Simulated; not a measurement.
Records of electronic-structure calculations.

## Honeycomb PAs bilayer (like faces together) in a perpendicular field

The cell holds 4 atoms: 2 As and 2 P. Cell: a = 3.447 Å, b = 3.447 Å, c = 23.212 Å, α = 90.0°, β = 90.0°, γ = 120.0°. Regions: layer 1: honeycomb PAs, 2 atoms (1 As and 1 P); layer 2: honeycomb PAs, 2 atoms (1 As and 1 P). Vacuum lies along c.

```xyz
4
Lattice="3.4469 0.0000 0.0000 -1.7235 2.9851 0.0000 0.0000 0.0000 23.2121" Properties=species:S:1:pos:R:3
As    1.7235    0.9950    9.0000
P     0.0000    1.9901   10.3199
As    0.0000    0.0000   14.2121
P     1.7235    0.9950   12.9003
```

```
method                                                  : plane-wave DFT, PBE-D3(BJ), built-in PAW (and 3 further levels or steps)
program                                                 : unnamed code
settings of one run                                     : cutoff 420 eV, 18×18×1 k-mesh, smearing width 0.05 eV, 2 layers, stack honeycomb PAs bilayer (like faces together), PAW set soft 2
cost                                                    : 11 runs, 2.3 min in all on 4 threads of Intel Xeon Platinum 8375C at 2.90GHz (Ice Lake), shared host (the runs of this entry)
notes                                                   : The program’s warnings: xc potential rough in thin density. Semilocal functionals give gaps that are too small, and excitons are not included. The field series itself is without spin-orbit coupling.
gap without field                                       : 0.281 eV
ionisation energy, upper face                           : 4.43 eV
electron affinity, upper face                           : 4.15 eV
step between the vacuum levels                          : 0.181 eV
equivalent conductor thickness, atoms held              : 7.69 Å
largest split over 2k that stays linear in k at 0 V/Å   : 0.317 eV Å
largest split over 2k that stays linear in k at 0.3 V/Å : 0.364 eV Å
```

The induced dipole equals that of a perfect conductor 7.69 Å thick, while the outer atoms lie 5.21 Å apart; an out-of-plane ε follows only once a thickness t is chosen, by 1 − 1/ε = 7.69 Å / t. The two faces differ: the vacuum level above lies 0.18 eV higher than the one below.

[Logs are printed without paths, hosts, clocks, repeated set-up lines and the standing remarks that a program may print on its own settings, such as how far it seeks lower states.]

[Hosts, paths, dates, database ids (printed as entryN), source tags and the programs' standing remarks are cut or masked in the printed files.]

[Maps of the electrostatic potential energy from the program leave out the sawtooth potential of an applied field or a dipole correction, so their vacuum need not be flat; planar profiles and work functions include it.]
